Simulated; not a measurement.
# SnTe (puckered monolayer (GeS type)): band edges against the vacuum level, part 2 of 2

Wanted: ionisation potential and electron affinity of SnTe (puckered monolayer (GeS type)) from density functionals and G0W0.

Density functionals and G0W0, plane waves, PAW, Coulomb interaction cut off across the vacuum. Known limits of the many-body steps: not at the basis limit; coarse mesh for a sheet; no spin-orbit coupling.

So far. Step 4 (HSE06, 4×4×1 mesh): The gap stands +0.31 eV against PBE. Step 5 (PBE0, 4×4×1 mesh): The gap stands +0.68 eV against PBE.

## 6. G0W0@PBE, 294 bands, 6×6×1 mesh

Now the one-shot GW correction: screening in the RPA, then the self-energy of the levels asked for.

This step: G0W0 on PBE, plane waves, PAW.

The input, input.yaml:

```yaml
crystal:
  lattice:
    - [4.5594486497, 0.0, 0.0]
    - [0.0, 4.5616783254, 0.0]
    - [0.0, 0.0, 29.5]
  atoms:
    - { symbol: Sn, position: [0.0553144511, 0.0, 0.5452180727] }
    - { symbol: Te, position: [0.5446855489, 0.5, 0.5535172982] }
    - { symbol: Sn, position: [0.5553144511, 0.5, 0.4547819273] }
    - { symbol: Te, position: [0.0446855489, 0.0, 0.4464827018] }
  periodic: [true, true, false]
kpoints:
  mp_grid: { grid: [6, 6, 1] }
hamiltonian:
  xc: pbe
scf:
  occupations: { method: fixed }
gw:
  n_empty_bands: 264
  ecut_chi: 33.0
  qp_bands: [v2, c2]
  qp_kpoints: band_edges
  screening: { model: contour_deformation }
```

On the command line:

```
$ dft run input.yaml --threads 3 --pin off --max-ram 92160MiB --backend cuda --events-out ev --progress --plain --runs-dir out --devices 1 --max-vram 13GiB
```

Numbers of over 12 decimals in the logs are rounded to 6 here.

Log:

```text
GPUs: using 1 of 1 available (devices: 1).
[...]
GPU FFT provider: cuFFT
GPU libraries: cuBLAS 13.8.2, cuFFT 12.4.0, cuSOLVER 12.3.4
Crystal: 4 atoms, lattice volume = 613.563 Å³
Basis set: ecut = 420 eV, 11979 PW (Γ)
Bands: 36, of which v1, the nominal top of the filled ones, is band 30 counted from 1 (29 counted from 0)
Symmetry: 4 space group operations
[...]
k-points: 16 of 36 (time reversal used)
[...]
1    32     -1.5538    -8.2695    -3.5554   -12.3013  0.6857    -1.0609    -1.0774  root
[...]
15    29     -6.0716   -14.6398     1.9839   -12.5670  0.6734    -6.1611    -6.1606  root
    15    30     -6.0716   -14.6398     1.9839   -12.5670  0.6734    -6.1611    -6.1606  root
    15    31     -1.4077    -7.1114    -3.5228   -11.0881  0.6781    -0.9399    -0.9538  root
    15    32     -1.4077    -7.1114    -3.5228   -11.0881  0.6781    -0.9399    -0.9538  root
[key lines of the parts left out:]
SCF converged after 7 iterations
Free energy (F): -26009.238504 eV
Fermi energy:    -4.388272 eV
```

Wall time 53 s (1 × NVIDIA H100 80GB HBM3 (shared by 6 runs) with 3 threads of AMD EPYC 7R13 (Zen 3), shared host); peak memory 2.3 GiB; 78 s of CPU time.

Numbers from this step:

| Item | Value |
| --- | --- |
| bands summed | 294 |
| plane waves in the screening matrix | 247 |
| G0W0 gap on the mesh | 1.455 eV |
| k of the valence top | 0.3333, 0, 0 |
| k of the conduction bottom | 0.3333, 0.1667, 0 |
| starting gap on the mesh | 1.211 eV |
| least direct G0W0 gap on the computed points | 1.582 eV |

The gap on the mesh goes from 1.21 eV to 1.45 eV, a correction of +0.24 eV. Between the two edge states, bare exchange in place of the xc potential would open the gap by 3.64 eV, and correlation takes back 3.39 eV. The start differs from the 0.72 eV found before because this mesh misses an edge.

## 7. G0W0@PBE, 777 bands, 6×6×1 mesh

Bands and screening cutoff are moved together, since each hides the error of the other.

input.yaml, as its differences from that of step 6:

```diff
@@ -18,4 +18,4 @@
 gw:
-  n_empty_bands: 264
-  ecut_chi: 33.0
+  n_empty_bands: 747
+  ecut_chi: 66.0
   qp_bands: [v2, c2]
```

Log:

```text
GPUs: using 1 of 1 available (devices: 1).
[...]
GPU FFT provider: cuFFT
GPU libraries: cuBLAS 13.8.2, cuFFT 12.4.0, cuSOLVER 12.3.4
Crystal: 4 atoms, lattice volume = 613.563 Å³
Basis set: ecut = 420 eV, 11979 PW (Γ)
Bands: 36, of which v1, the nominal top of the filled ones, is band 30 counted from 1 (29 counted from 0)
Symmetry: 4 space group operations
[...]
k-points: 16 of 36 (time reversal used)
[...]
3    32     -3.0698    -8.8316    -2.8879   -11.8580  0.7023    -2.9306    -2.9314  root *
[...]
15    29     -6.0716   -14.6398     1.6916   -12.5670  0.6698    -6.4626    -6.4528  root
    15    30     -6.0716   -14.6398     1.6916   -12.5670  0.6698    -6.4626    -6.4528  root
    15    31     -1.4077    -7.1114    -3.7597   -11.0881  0.6738    -1.1889    -1.1907  root
    15    32     -1.4077    -7.1114    -3.7597   -11.0881  0.6738    -1.1889    -1.1907  root
[key lines of the parts left out:]
SCF converged after 7 iterations
Free energy (F): -26009.238504 eV
Fermi energy:    -4.388272 eV
```

Elapsed: 2.1 min, on 1 × NVIDIA H100 80GB HBM3 (shared by 6 runs) with 3 threads; peak memory 5.2 GiB; 3.4 min of CPU time.

This step gave:

```
bands summed                                 : 777
plane waves in the screening matrix          : 731
G0W0 gap on the mesh                         : 1.551 eV
k of the valence top                         : 0.3333, 0, 0
k of the conduction bottom                   : 0.3333, 0.1667, 0
starting gap on the mesh                     : 1.211 eV
least direct G0W0 gap on the computed points : 1.681 eV
```

Against the run with 6×6×1 mesh, 264 empty bands, screening to 33 eV, the gap moves by +0.10 eV.

## 8. G0W0@PBE, 1637 bands, 6×6×1 mesh

input.yaml, as its differences from that of step 7:

```diff
@@ -17,5 +17,6 @@
   occupations: { method: fixed }
+  convergence: { dr2_threshold: 1.0e-10 }
 gw:
-  n_empty_bands: 747
-  ecut_chi: 66.0
+  n_empty_bands: 1607
+  ecut_chi: 110.0
   qp_bands: [v2, c2]
```

Log:

```text
GPUs: using 1 of 1 available (devices: 1).
[...]
GPU FFT provider: cuFFT
GPU libraries: cuBLAS 13.8.2, cuFFT 12.4.0, cuSOLVER 12.3.4
Crystal: 4 atoms, lattice volume = 613.563 Å³
Basis set: ecut = 420 eV, 11979 PW (Γ)
Bands: 36, of which v1, the nominal top of the filled ones, is band 30 counted from 1 (29 counted from 0)
Symmetry: 4 space group operations
[...]
k-points: 16 of 36 (time reversal used)
[...]
1    32     -1.5539    -8.2694    -4.0098   -12.3012  0.6748    -1.5319    -1.5319  root
[...]
15    29     -6.0717   -14.6399     1.5378   -12.5670  0.6684    -6.6264    -6.6068  root
    15    30     -6.0717   -14.6399     1.5378   -12.5670  0.6684    -6.6264    -6.6068  root
    15    31     -1.4078    -7.1114    -3.8979   -11.0882  0.6726    -1.3285    -1.3290  root
    15    32     -1.4078    -7.1114    -3.8979   -11.0882  0.6726    -1.3285    -1.3290  root
[key lines of the parts left out:]
SCF converged after 9 iterations
Free energy (F): -26009.238504 eV
Fermi energy:    -4.388393 eV
```

Wall time 5.3 min (1 × NVIDIA H100 80GB HBM3 (shared by 6 runs) with 3 threads); peak memory 12 GiB; 8.3 min of CPU time.

This step gave:

```yaml
bands_summed: 1637
plane_waves_in_the_screening_matrix: 1591
g0w0_gap_on_the_mesh: 1.605 eV
k_of_the_valence_top: 0.3333, 0, 0
k_of_the_conduction_bottom: 0.3333, 0.1667, 0
starting_gap_on_the_mesh: 1.211 eV
least_direct_g0w0_gap_on_the_computed_points: 1.731 eV
```

Against the run with 6×6×1 mesh, 747 empty bands, screening to 66 eV, the gap moves by +0.05 eV.

## 9. Edges on one scale

Energies in eV below the vacuum level of the top face. Times are wall times on 1 × NVIDIA H100 80GB HBM3 (shared by 6 runs) with 3 threads of AMD EPYC 7R13 (Zen 3), shared host, good to a factor of about two.

```tsv
level	mesh	ionisation potential	electron affinity	difference	time
PBE	4×4×1	4.13	3.41	0.72	15 s
r2SCAN	6×6×1	4.22	3.34	0.87	21 s
HSE06	4×4×1	4.33	3.30	1.03	28 s
PBE0	4×4×1	4.52	3.12	1.40	49 s
G0W0@PBE, 294 bands	6×6×1	4.21	2.75	1.45	53 s
G0W0@PBE, 777 bands	6×6×1	4.57	3.02	1.55	2.1 min
G0W0@PBE, 1637 bands	6×6×1	4.77	3.17	1.60	5.3 min
```

## 10. What came out

```yaml
pbe: IP 4.13 eV, EA 3.41 eV
r2scan: IP 4.22 eV, EA 3.34 eV
hse06: IP 4.33 eV, EA 3.30 eV
pbe0: IP 4.52 eV, EA 3.12 eV
g0w0_pbe_1637_bands_short_of_the_band_limit: IP 4.77 eV, EA 3.17 eV
estimated_g0w0_limit: IP 4.95 eV, EA 3.30 eV
known_limits: not at the basis limit; coarse mesh for a sheet; no spin-orbit coupling
```

**Reading.** From 294 to 1637 bands the ionisation potential grows by +0.56 eV while the gap changes by +0.15 eV. A line in one over the bands estimates limits of 4.95 eV and 3.30 eV; the pair below gives 4.80 eV for the first, so the estimate is still climbing and is likely low. The 6×6×1 mesh misses a band edge: over a band path and the mesh of a run apart the PBE gap is 0.72 eV, so the G0W0 gap over the zone may lie about 0.49 eV below its value on the mesh. Absolute G0W0 levels, the valence edge above all, usually converge more slowly with bands than the gap, and all values hold for this one mesh. The mesh in the plane is coarse for a sheet; gap and any exciton binding can still move on denser ones. The many-body steps are scalar-relativistic: spin-orbit coupling is not in them.

[Paths, hosts, dates, memory and timing lines, banners, echoed tables and standing remarks are left out of the program output.]

[Logs are printed without paths, hosts, clocks, repeated set-up lines and the standing remarks that a program may print on its own settings, such as how far it seeks lower states.]

[Runs of the session that timed out or met a known fault of the program may be left out.]

[Cells called generated may have been cut or substituted from an entry of the Crystallography Open Database or the Materials Project.]

[Hosts, paths, dates, database ids (printed as entryN), source tags and the programs' standing remarks are cut or masked in the printed files.]
